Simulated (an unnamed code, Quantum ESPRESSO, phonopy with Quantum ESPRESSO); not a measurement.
**BaSc (Pm-3m): zone-centre modes from displaced atoms**

Wanted: relaxed cell and Γ modes of BaSc (Pm-3m), from more than one program.

Program: the unnamed code. Level of theory: DFT LDA, scalar-relativistic, plane waves, PAW (first level). Results are calculated unless marked as measured.

The structure was built from a prototype and need not be the compound's stable phase.

## (1) The structure

Symmetry: Pm-3m, No. 221, cubic system. The conventional cell has a = 4.373 Å, b = 4.373 Å, c = 4.373 Å, α = 90.00°, β = 90.00°, γ = 90.00°. Ba has 8 Sc at 3.79 Å nearest. Nearest to Sc lie 8 Ba at 3.79 Å. Farther neighbours are not listed.

Coordinates:

```cif
data_structure
_symmetry_space_group_name_H-M 'P 1'
_symmetry_Int_Tables_number 1
_cell_length_a 4.3726
_cell_length_b 4.3726
_cell_length_c 4.3726
_cell_angle_alpha 90.000
_cell_angle_beta 90.000
_cell_angle_gamma 90.000
_cell_volume 83.60
loop_
_atom_site_label
_atom_site_type_symbol
_atom_site_fract_x
_atom_site_fract_y
_atom_site_fract_z
_atom_site_occupancy
Ba1 Ba 0.00000 0.00000 0.00000 1
Sc2 Sc 0.50000 0.50000 0.50000 1
```

## (2) A probe with smearing

A cheap run with smearing and empty bands tells whether the crystal has a gap, which sets the smearing width and the k meshes later on.

Input file input.yaml:

```yaml
crystal:
  lattice:
    - [4.37255646, 0.0, 0.0]
    - [0.0, 4.37255646, 0.0]
    - [0.0, 0.0, 4.37255646]
  atoms:
    - { symbol: Ba, position: [0.0, 0.0, 0.0] }
    - { symbol: Sc, position: [0.5, 0.5, 0.5] }
kpoints:
  mp_grid: { grid: [4, 4, 4] }
hamiltonian:
  xc: lda
scf:
  occupations: { method: gaussian, width: 0.1 }
output:
  forces: true
  stress: true
  eigenvalues: true
```

Launch:

```sh
$ dft run input.yaml --threads 2 --pin off --max-ram 5120MiB --backend cpu --events-out ev --progress --plain --runs-dir out
```

Numbers of over 12 decimals in the logs are rounded to 6 here.

What it wrote:

```text
Engine: dft, aarch64-unknown-linux-gnu
Pseudopotentials: kind: paw
Pseudopotential: Ba, paw, valence charge 10, recommended cutoff 420 eV (normal), Ba.paw
Pseudopotential: Sc, paw, valence charge 11, recommended cutoff 420 eV (normal), Sc.paw
Functional definition: SPW92
  exchange = slater_x
  correlation = pw_c
Crystal: 2 atoms, lattice volume = 83.600 Å³
Basis set: ecut = 420 eV, 1647 PW (Γ)
Bands: 15, of which v1, the nominal top of the filled ones, is band 11 counted from 1 (10 counted from 0)
Symmetry: 48 space group operations
Space group: Pm-3m (ITA 221), of the structure as read, at distance tolerance 4.4e-5 Å
k-points: 10 of 64
Non-local potential: Ba, projectors of the file, l = 0: 3, l = 1: 2, l = 2: 2, l = 3: 2
Non-local potential: Sc, projectors of the file, l = 0: 3, l = 1: 2, l = 2: 3, l = 3: 1
PAW form: soft (Blöchl's): semilocal exchange-correlation on the pseudo side does not see the compensation charge
[...]
E_ewald      = -1322.986211
  E_core_change = 0.587438  (= ΣΔE_core)
  E_smearing   = -0.037636  (= −TS)
  E_closure    = -0.000000  (closes the sum)
  Σ components = -7867.495900   (vs F -7867.495900, Δ=0.00e0)
--- Forces (eV/Å), atoms counted from 1 ---
  atom   1  Ba    -0.00000000     0.00000000    -0.00000000
  atom   2  Sc     0.00000000     0.00000000     0.00000000
  max |Σ_I F_I| component: 4.31e-30 eV/Å
--- Stress (GPa, compression-positive) ---
       -3.327710      -0.000000       0.000000
        0.000000      -3.327710       0.000000
        0.000000       0.000000      -3.327710
  P = ⅓ Tr σ = -3.3277 GPa (-33.277 kbar)
--- Band table (eV; the first three rows and the last of 10) ---
  k-point 0: bands = [... 7 lower, -6.2034, 3.2253, 6.0595, 6.0595, 7.7633, 7.7633, 7.7633, 9.4755]
  k-point 1: bands = [... 7 lower, -6.1896, 3.9208, 6.3141, 6.3845, 7.7060, 7.7060, 7.8628, 8.8900]
  k-point 2: bands = [... 7 lower, -6.1757, 5.4647, 5.5320, 6.9556, 7.6893, 7.6893, 7.9725, 8.0681]
  k-point 9: bands = [... 7 lower, -6.4623, 6.5035, 6.5035, 6.5035, 7.3064, 7.3064, 7.3064, 8.3930]
[key lines of the parts left out:]
SCF converged after 7 iterations
Free energy (F): -7867.495900 eV
Fermi energy:    6.779569 eV
```

Elapsed: 0.68 s, on 2 threads of Arm Neoverse V1, shared host; peak memory 0.3 GiB; 1.2 s of CPU time.

Numbers from this step:

- pressure: -3.328 GPa
- volume per atom: 41.80 Å³
- gap on the k-mesh: 0 eV

No gap opens on this mesh, so smearing is kept; the start stands at -3.3 GPa.

## (3) Relaxation

Harmonic phonons need atoms free of forces, and the cell at zero pressure is wanted, so the reference level first brings cell and atoms to rest.

input.yaml, as its differences from that of step 2:

```diff
@@ -9,3 +9,3 @@
 kpoints:
-  mp_grid: { grid: [4, 4, 4] }
+  mp_grid: { grid: [8, 8, 8] }
 hamiltonian:
@@ -18 +18,6 @@
   eigenvalues: true
+relax:
+  adjacent_minimum: "off"
+  f_tol: 0.005
+  max_steps: 80
+  cell: { stress_tol: 0.05 }
```

What it wrote:

```text
[...]
Crystal: 2 atoms, lattice volume = 83.600 Å³
Basis set: ecut = 420 eV, 1647 PW (Γ)
Bands: 15, of which v1, the nominal top of the filled ones, is band 11 counted from 1 (10 counted from 0)
Symmetry: 48 space group operations
[...]
k-points: 35 of 512
[...]
SCF iter   1: F=—  HF=-7867.535294 eV  |F-HF|=—  |Δ(HF+E_count)|=         —  Δρ=4.44e-3  dr2=1.36e-2  ethr=1.77e-3  ⟨swp⟩=6.2  Hψ=3136  notcnv=0
[...]
SCF iter   6: F=-7867.533280 eV  HF=-7867.533280 eV  |F-HF|=2.06e-10  |Δ(HF+E_count)|=   6.15e-8  Δρ=2.76e-6  dr2=7.76e-9  ethr=4.76e-10  ⟨swp⟩=6.4  Hψ=2622  notcnv=0
SCF 1 converged in 6 iterations: F = -7867.533280 eV  dr2 = 7.76e-9
[...]
relax step   1: F+E_penalty+E_count = -7867.53328046 eV  Δ(F+E_penalty+E_count) = +0.000e0 eV  max|allowed force component| = 1.223e-28 eV/Å  Δτ_max = 0.0000 Å  P = -3.499 GPa  Ω = 83.600 Å³  (6 SCF iters, dr2 threshold 1.00e-7 eV, accepted)
[...]
relax step   2: F+E_penalty+E_count = -7867.67433185 eV  Δ(F+E_penalty+E_count) = -1.411e-1 eV  max|allowed force component| = 1.328e-29 eV/Å  Δτ_max = 0.0000 Å  P = -2.318 GPa  Ω = 75.934 Å³  energy of the carried Pulay correction = +1.663e-4 eV  (6 SCF iters, dr2 threshold 2.00e-7 eV, accepted)
[...]
relax step   4: F+E_penalty+E_count = -7867.75081616 eV  Δ(F+E_penalty+E_count) = -1.358e-3 eV  max|allowed force component| = 1.236e-29 eV/Å  Δτ_max = 0.0000 Å  P = -0.053 GPa  Ω = 66.397 Å³  energy of the carried Pulay correction = +3.971e-4 eV  (5 SCF iters, dr2 threshold 2.00e-7 eV, accepted)
[...]
relax step   6: F+E_penalty+E_count = -7867.75054498 eV  Δ(F+E_penalty+E_count) = +3.034e-4 eV  max|allowed force component| = 3.747e-30 eV/Å  Δτ_max = 0.0000 Å  P = -0.003 GPa  Ω = 66.231 Å³  stress off target by 2.95e-3 GPa  SCF on the basis re-selected at this cell (its energy is not comparable with the rows above)  (4 SCF iters)
basis re-selected at this cell: Δ(F+E_penalty+E_count) = +3.034e-4 eV, ΔP = -0.002 GPa vs the last step (what re-selecting the basis moved, of the pressure what is left beyond the Pulay correction that the steps carried, after the strain that the cell walked since its last selection, with what the two solves' SCF thresholds leave and, on support functions, any second-order correction that the steps lacked; it is no m [...]
SCF converged after 4 iterations
Free energy (F): -7867.750545 eV
[...]
Internal energy: -7867.729031 eV  (E = F + TS)
E sigma→0 (E₀):  -7867.739788 eV
Entropy (-TS):   -0.021514 eV (-10.757 meV/atom)
Fermi energy:    9.076540 eV
[...]
--- Stress (GPa, compression-positive) ---
       -0.002947       0.000000      -0.000000
        0.000000      -0.002947       0.000000
       -0.000000       0.000000      -0.002947
  P = ⅓ Tr σ = -0.0029 GPa (-0.029 kbar)
--- Band table (eV; the first three rows and the last of 35) ---
  k-point 0: bands = [... 7 lower, -3.4877, 5.4312, 7.9474, 7.9474, 10.3368, 10.3368, 10.3368, 12.3792]
  k-point 1: bands = [... 7 lower, -3.4804, 5.6777, 8.0535, 8.1279, 10.3128, 10.3128, 10.3750, 12.1231]
  k-point 2: bands = [... 7 lower, -3.4626, 6.3249, 8.3619, 8.5250, 10.2774, 10.2774, 10.4723, 11.4826]
  k-point 34: bands = [... 7 lower, -4.0113, 8.6476, 8.6476, 8.6476, 10.0153, 10.0153, 10.0153, 11.2496]
--- Relaxed structure (5 steps of the walk, 5 accepted, 1 SCFs on fresh bases) ---
  F+E_penalty+E_count = -7867.75054498 eV   max|allowed force component| = 3.747e-30 eV/Å   (the final SCF, on the basis selected at the relaxed cell)
  cell:  # Å, volume = 66.2307 Å³
    - [4.045943, 0, 0]
    - [0, 4.045943, 0]
    - [0, 0, 4.045943]
  atoms:
    - { symbol: Ba, position: [0, 0, 0] }
    - { symbol: Sc, position: [0.5, 0.5, 0.5] }
```

The job ended after 8.7 s (2 threads; peak memory 0.37 GiB).

The steps of the relaxation:

```csv
step,energy less that of the first step (eV),largest force component (eV/Å),pressure (GPa),volume (Å³)
1,0.0000,0.0000,-3.50,83.60
2,-0.1411,0.0000,-2.32,75.93
3,-0.2162,0.0000,0.39,65.03
4,-0.2175,0.0000,-0.05,66.40
5,-0.2176,0.0000,0.00,66.23
6*,-0.2173,0.0000,0.00,66.23
```

Relaxation steps marked * repeat the geometry before them on a plane-wave basis chosen anew for their cell, so energy and pressure can jump there.

Forces are held to the 48 operations that the run works with; a distortion that breaks them can't arise in this run.

```csv
"conventional cell, symmetrised",before,after,change
a (Å),4.373,4.046,-7.5 %
b (Å),4.373,4.046,-7.5 %
c (Å),4.373,4.046,-7.5 %
volume (Å³/atom),41.80,33.12,-20.8 %
```

Final coordinates:

```cif
data_structure
_symmetry_space_group_name_H-M 'P 1'
_symmetry_Int_Tables_number 1
_cell_length_a 4.0459
_cell_length_b 4.0459
_cell_length_c 4.0459
_cell_angle_alpha 90.000
_cell_angle_beta 90.000
_cell_angle_gamma 90.000
_cell_volume 66.23
loop_
_atom_site_label
_atom_site_type_symbol
_atom_site_fract_x
_atom_site_fract_y
_atom_site_fract_z
_atom_site_occupancy
Ba1 Ba 0.00000 0.00000 0.00000 1
Sc2 Sc 0.50000 0.50000 0.50000 1
```

Worked out from the results:

```yaml
pressure: -0.002947 GPa
volume_per_atom: 33.12 Å³
```

## (4) Relaxation

The relaxed cell has no gap, so the search is taken up again with smearing on a denser mesh.

input.yaml, the sections that differ from step 3:

```yaml
crystal:
  lattice:
    - [4.0459425198, 0.0, 0.0]
    - [0.0, 4.0459425198, 0.0]
    - [0.0, 0.0, 4.0459425198]
  atoms:
    - { symbol: Ba, position: [0.0, 0.0, 0.0] }
    - { symbol: Sc, position: [0.5, 0.5, 0.5] }
kpoints:
  mp_grid: { grid: [10, 10, 10] }
# hamiltonian, scf, output, relax: as in step 3
```

What it wrote:

```text
[...]
Crystal: 2 atoms, lattice volume = 66.231 Å³
Basis set: ecut = 420 eV, 1309 PW (Γ)
Bands: 15, of which v1, the nominal top of the filled ones, is band 11 counted from 1 (10 counted from 0)
Symmetry: 48 space group operations
[...]
k-points: 56 of 1000
[...]
SCF iter   1: F=—  HF=-7867.757863 eV  |F-HF|=—  |Δ(HF+E_count)|=         —  Δρ=4.50e-3  dr2=9.64e-3  ethr=1.77e-3  ⟨swp⟩=5.5  Hψ=4869  notcnv=0
[...]
SCF iter   6: F=-7867.755609 eV  HF=-7867.755609 eV  |F-HF|=1.46e-8  |Δ(HF+E_count)|=   3.79e-8  Δρ=5.25e-6  dr2=2.14e-8  ethr=4.76e-10  ⟨swp⟩=6.3  Hψ=4272  notcnv=0
SCF 1 converged in 6 iterations: F = -7867.755609 eV  dr2 = 2.14e-8
[...]
relax step   1: F+E_penalty+E_count = -7867.75560860 eV  Δ(F+E_penalty+E_count) = +0.000e0 eV  max|allowed force component| = 3.694e-29 eV/Å  Δτ_max = 0.0000 Å  P = +0.204 GPa  Ω = 66.231 Å³  (6 SCF iters, dr2 threshold 1.00e-7 eV, accepted)
[...]
relax step   2: F+E_penalty+E_count = -7867.75590439 eV  Δ(F+E_penalty+E_count) = -2.958e-4 eV  max|allowed force component| = 2.613e-30 eV/Å  Δτ_max = 0.0000 Å  P = +0.084 GPa  Ω = 66.570 Å³  energy of the carried Pulay correction = -9.128e-6 eV  (4 SCF iters, dr2 threshold 1.04e-7 eV, accepted)
[...]
relax step   4: F+E_penalty+E_count = -7867.75597672 eV  Δ(F+E_penalty+E_count) = -1.590e-5 eV  max|allowed force component| = 5.292e-30 eV/Å  Δτ_max = 0.0000 Å  P = +0.000 GPa  Ω = 66.810 Å³  stress off target by 2.27e-4 GPa  SCF on the basis re-selected at this cell (its energy is not comparable with the rows above)  (4 SCF iters)
basis re-selected at this cell: Δ(F+E_penalty+E_count) = -1.590e-5 eV, ΔP = +0.000 GPa vs the last step (what re-selecting the basis moved, of the pressure what is left beyond the Pulay correction that the steps carried, after the strain that the cell walked since its last selection, with what the two solves' SCF thresholds leave and, on support functions, any second-order correction that the steps lacked; it is no m [...]
SCF converged after 4 iterations
Free energy (F): -7867.755977 eV
[...]
Internal energy: -7867.737024 eV  (E = F + TS)
E sigma→0 (E₀):  -7867.746500 eV
Entropy (-TS):   -0.018953 eV (-9.476 meV/atom)
Fermi energy:    8.964428 eV
[...]
--- Stress (GPa, compression-positive) ---
        0.000227      -0.000000       0.000000
       -0.000000       0.000227      -0.000000
        0.000000      -0.000000       0.000227
  P = ⅓ Tr σ = 0.0002 GPa (0.002 kbar)
--- Band table (eV; the first three rows and the last of 56) ---
  k-point 0: bands = [... 7 lower, -3.5933, 5.3346, 7.8704, 7.8704, 10.2318, 10.2318, 10.2318, 12.2610]
  k-point 1: bands = [... 7 lower, -3.5886, 5.4926, 7.9380, 7.9861, 10.2157, 10.2157, 10.2564, 12.0971]
  k-point 2: bands = [... 7 lower, -3.5763, 5.9267, 8.1368, 8.2757, 10.1837, 10.1837, 10.3230, 11.6604]
  k-point 55: bands = [... 7 lower, -4.1043, 8.5581, 8.5581, 8.5581, 9.9019, 9.9019, 9.9019, 11.1322]
--- Relaxed structure (3 steps of the walk, 3 accepted, 1 SCFs on fresh bases) ---
[...]
cell:  # Å, volume = 66.8101 Å³
    - [4.057707, 0, 0]
    - [0, 4.057707, 0.0]
    - [0, 0.0, 4.057707]
  atoms:
    - { symbol: Ba, position: [0, 0, 0] }
    - { symbol: Sc, position: [0.5, 0.5, 0.5] }
```

Wall time 7.5 s (2 threads); peak memory 0.38 GiB.

Relaxation path:

```csv
step,energy less that of the first step (eV),largest force component (eV/Å),pressure (GPa),volume (Å³)
1,0.0000,0.0000,0.20,66.23
2,-0.0003,0.0000,0.08,66.57
3,-0.0004,0.0000,0.00,66.81
4*,-0.0004,0.0000,0.00,66.81
```

Relaxation steps marked * repeat the geometry before them on a plane-wave basis chosen anew for their cell, so energy and pressure can jump there.

Forces are held to the 48 operations that the run works with; a distortion that breaks them can't arise in this run.

```csv
"conventional cell, symmetrised",before,after,change
a (Å),4.046,4.058,+0.3 %
b (Å),4.046,4.058,+0.3 %
c (Å),4.046,4.058,+0.3 %
volume (Å³/atom),33.12,33.41,+0.9 %
```

Final coordinates:

```
Ba Sc
1.0
     4.05771    0.00000    0.00000
     0.00000    4.05771    0.00000
     0.00000    0.00000    4.05771
Ba Sc
1 1
Cartesian
  0.0000 0.0000 0.0000
  2.0289 2.0289 2.0289
```

Worked out from the results:

| Quantity | Value |
| --- | --- |
| pressure | 2.27e-4 GPa |
| volume per atom | 33.41 Å³ |

## (5) Tight relaxation

Linear response wants forces and stress near zero, so the relaxation is tightened. Mesh or smearing change with it, which can move the cell a little.

Input file input.yaml:

```yaml
crystal:
  lattice:
    - [4.0577067173, 0.0, 0.0]
    - [0.0, 4.0577067173, 0.0]
    - [0.0, 0.0, 4.0577067173]
  atoms:
    - { symbol: Ba, position: [0.0, 0.0, 0.0] }
    - { symbol: Sc, position: [0.5, 0.5, 0.5] }
kpoints:
  mp_grid: { grid: [10, 10, 10] }
hamiltonian:
  xc: lda
scf:
  occupations: { method: methfessel_paxton, width: 0.15 }
output:
  forces: true
  stress: true
  eigenvalues: true
  write_density: true
  write_potential: true
  elf: true
  volumetric_format: npy
relax:
  adjacent_minimum: "off"
  f_tol: 0.001
  max_steps: 60
  cell: { stress_tol: 0.01 }
```

What it wrote:

```text
[...]
Crystal: 2 atoms, lattice volume = 66.810 Å³
Basis set: ecut = 420 eV, 1309 PW (Γ)
Bands: 15, of which v1, the nominal top of the filled ones, is band 11 counted from 1 (10 counted from 0)
Symmetry: 48 space group operations
[...]
k-points: 56 of 1000
[...]
SCF iter   1: F=—  HF=-7867.749149 eV  |F-HF|=—  |Δ(HF+E_count)|=         —  Δρ=4.59e-3  dr2=1.05e-2  ethr=1.77e-3  ⟨swp⟩=5.4  Hψ=4620  notcnv=0
[...]
SCF iter   7: F=-7867.746768 eV  HF=-7867.746768 eV  |F-HF|=6.28e-11  |Δ(HF+E_count)|=   8.89e-9  S|Δr|=    0.00e0  Δρ=7.48e-7  dr2=3.58e-10  ethr=4.76e-10  ⟨swp⟩=8.3  Hψ=5463  notcnv=0
SCF 1 converged in 7 iterations: F = -7867.746768 eV  dr2 = 3.58e-10
[...]
relax step   1: F+E_penalty+E_count = -7867.74676817 eV  Δ(F+E_penalty+E_count) = +0.000e0 eV  max|allowed force component| = 1.174e-28 eV/Å  Δτ_max = 0.0000 Å  P = -0.010 GPa  Ω = 66.810 Å³  (7 SCF iters, dr2 threshold 1.00e-7 eV, accepted)
[...]
SCF 2 converged in 6 iterations: F = -7867.746768 eV  dr2 = 1.53e-13
relax step   2: F+E_penalty+E_count = -7867.74676817 eV  Δ(F+E_penalty+E_count) = -5.457e-11 eV  max|allowed force component| = 2.302e-28 eV/Å  Δτ_max = 0.0000 Å  P = -0.010 GPa  Ω = 66.810 Å³  stress off target by 9.51e-3 GPa  SCF on the basis re-selected at this cell (its energy is not comparable with the rows above)  (6 SCF iters)
[...]
SCF converged after 6 iterations
Stability not checked: this state was not tested for a lower state beside it, because cold or Methfessel-Paxton smearing, or corrected tetrahedra, fill the levels in a way that the test cannot read (fill_not_monotonic; see scf.lower_state_search)
Free energy (F): -7867.746768 eV
[...]
Internal energy: -7867.745953 eV  (E = F + TS)
E sigma→0 (E₀):  -7867.746564 eV
Entropy (-TS):   -0.000815 eV (-0.408 meV/atom)
Fermi energy:    8.959194 eV
[...]
--- Stress (GPa, compression-positive) ---
       -0.009507       0.000000      -0.000000
       -0.000000      -0.009507       0.000000
        0.000000       0.000000      -0.009507
  P = ⅓ Tr σ = -0.0095 GPa (-0.095 kbar)
--- Band table (eV; the first three rows and the last of 56) ---
  k-point 0: bands = [... 7 lower, -3.5928, 5.3343, 7.8694, 7.8694, 10.2290, 10.2290, 10.2290, 12.2593]
  k-point 1: bands = [... 7 lower, -3.5881, 5.4923, 7.9370, 7.9850, 10.2130, 10.2130, 10.2535, 12.0956]
  k-point 2: bands = [... 7 lower, -3.5758, 5.9264, 8.1357, 8.2747, 10.1810, 10.1810, 10.3200, 11.6593]
  k-point 55: bands = [... 7 lower, -4.1037, 8.5580, 8.5580, 8.5580, 9.8993, 9.8993, 9.8993, 11.1286]
--- Relaxed structure (1 steps of the walk, 1 accepted, 1 SCFs on fresh bases) ---
[...]
cell:  # Å, volume = 66.8101 Å³
    - [4.0577067173, 0.0, 0.0]
    - [0.0, 4.0577067173, 0.0]
    - [0.0, 0.0, 4.0577067173]
  atoms:
    - { symbol: Ba, position: [0.0, 0.0, 0.0] }
    - { symbol: Sc, position: [0.500000, 0.500000, 0.500000] }
```

The job ended after 4.7 s (2 threads; peak memory 0.37 GiB; 9.1 s of CPU time).

Little changed from the start: no atom moved by 0.005 Å and no cell edge by 0.1 %.

Worked out from the results:

| Quantity | Value |
| --- | --- |
| pressure | -0.009507 GPa |

The pressure is down to 0.010 GPa, small enough for phonons.

(Continued in part 2 of 2.)

[Host names and launcher messages were left out of these logs when they were recorded.]

[Logs are printed without paths, hosts, clocks, repeated set-up lines and the standing remarks that a program may print on its own settings, such as how far it seeks lower states.]

[Hosts, paths, dates, database ids (printed as entryN), source tags and the programs' standing remarks are cut or masked in the printed files.]

[This study's Quantum ESPRESSO runs used version 7.5.]
